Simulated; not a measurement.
Entries from a set of simulations; values are calculated unless marked as measured.

### 3-layer 1T-SnS2 (AB) in a perpendicular field

The cell holds 9 atoms: 6 S and 3 Sn. Its edges and angles: a = 3.663 Å, b = 3.663 Å, c = 33.491 Å, α = 90.0°, β = 90.0°, γ = 120.0°. Regions: layer 1: 1T-SnS2, 3 atoms (2 S and 1 Sn); layer 2: 1T-SnS2, 3 atoms (2 S and 1 Sn); layer 3: 1T-SnS2, 3 atoms (2 S and 1 Sn). Vacuum lies along c.

```xyz
9
Lattice="3.6629 0.0000 0.0000 -1.8314 3.1721 0.0000 0.0000 0.0000 33.4914" Properties=species:S:1:pos:R:3
S     1.8314    1.0574    9.0000
Sn    0.0000    0.0000   10.4832
S     0.0000    2.1148   11.9637
S     0.0000    0.0000   14.9387
Sn    0.0000    2.1148   16.4191
S     1.8314    1.0574   17.9014
S     1.8314    1.0574   21.5229
Sn    0.0000    0.0000   23.0067
S     0.0000    2.1148   24.4914
```

* method: plane-wave DFT, PBE-D3(BJ), built-in PAW (and 1 further level or step)
* program: unnamed code
* settings of one run: cutoff 420 eV, 18×18×1 k-mesh, smearing width 0.02585 eV, 3 layers, stack 3-layer 1T-SnS2 (AB), PAW set soft 2
* cost: 12 runs, 14 min in all on 4 threads of Arm Neoverse V1, shared host (the runs of this entry)
* notes: The program’s warnings: xc potential rough in thin density. Semilocal functionals give gaps that are too small, and excitons are not included. Spin-orbit coupling is left out, which matters for the bands of elements this heavy.
* gap without field: 1.32 eV
* ionisation energy, upper face: 6.74 eV
* electron affinity, upper face: 5.41 eV
* equivalent conductor thickness, atoms held: 14.5 Å

The induced dipole equals that of a perfect conductor 14.54 Å thick, while the outer atoms lie 15.49 Å apart; an out-of-plane ε follows only once a thickness t is chosen, by 1 − 1/ε = 14.54 Å / t. The gap goes from 1.32 eV to 0.47 eV at -0.4 V/Å.

[Logs are printed without paths, hosts, clocks, repeated set-up lines and the standing remarks that a program may print on its own settings, such as how far it seeks lower states.]

[Hosts, paths, dates, database ids (printed as entryN), source tags and the programs' standing remarks are cut or masked in the printed files.]

[Maps of the electrostatic potential energy from the program leave out the sawtooth potential of an applied field or a dipole correction, so their vacuum need not be flat; planar profiles and work functions include it.]
